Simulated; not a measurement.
Records of electronic-structure calculations.

```json
{"subject": "ZrSeS monolayer, Janus: phonons and vibrational spectra", "lattice_ang": [[3.6561, 0.0, 0.0], [-1.8281, 3.1663, 0.0], [0.0, 0.0, 30.0]], "atoms": [["Zr", 1.0, 0.0, 0.3349], ["S", 0.3333, 0.6667, 0.381], ["Se", 0.6667, 0.3333, 0.2808]], "method": "DFT LDA, scalar-relativistic, plane waves, PAW", "program": "unnamed code", "settings_of_one_run": "cutoff 420 eV, 12×12×1 k-mesh, 3×3×1 q-mesh, fixed occupations", "cost": "2 runs, 12 min in all on 8 threads of Arm Neoverse V1, shared host (the runs of this entry)", "notes": "Values taken over the cell’s volume include its vacuum. The program’s warnings: phonon interpolation lacks quadrupole term. In a sheet or slab the interpolated bending branch near Γ is rough, since the rotational sum rule isn’t imposed. The program warns that the interpolation holds no quadrupole term, so branches close to Γ can be off in this crystal. The starting cell was built on a prototype and not taken from a measurement. These are harmonic frequencies at zero temperature: anharmonic shifts, linewidths and thermal expansion are left out.", "results": {"space_group_within_0p01_a": "P3m1", "area_per_atom": "3.86 Å²", "gap_on_the_k_mesh": "0.504 eV", "highest_optical_mode_at_the_zone_centre_no_lo_to_term": "324 cm⁻¹", "lowest_optical_zone_centre_mode": "121 cm⁻¹", "largest_born_charge_third_of_the_trace": "5.07 e", "lowest_mode_on_the_q_mesh_acoustic_modes_at_gamma_apart": "50.8 cm⁻¹", "highest_frequency_on_the_path_or_at_a_solved_wavevector": "324 cm⁻¹", "zero_point_energy_per_atom": "33.9 meV", "heat_capacity_at_300_k": "23.1 J/(mol atoms K)", "vibrational_entropy_at_300_k": "33.1 J/(mol atoms K)", "imaginary_modes_on_the_3x3x1_q_mesh": "none"}}
```

[Logs are printed without paths, hosts, clocks, repeated set-up lines and the standing remarks that a program may print on its own settings, such as how far it seeks lower states.]

[Hosts, paths, dates, database ids (printed as entryN), source tags and the programs' standing remarks are cut or masked in the printed files.]
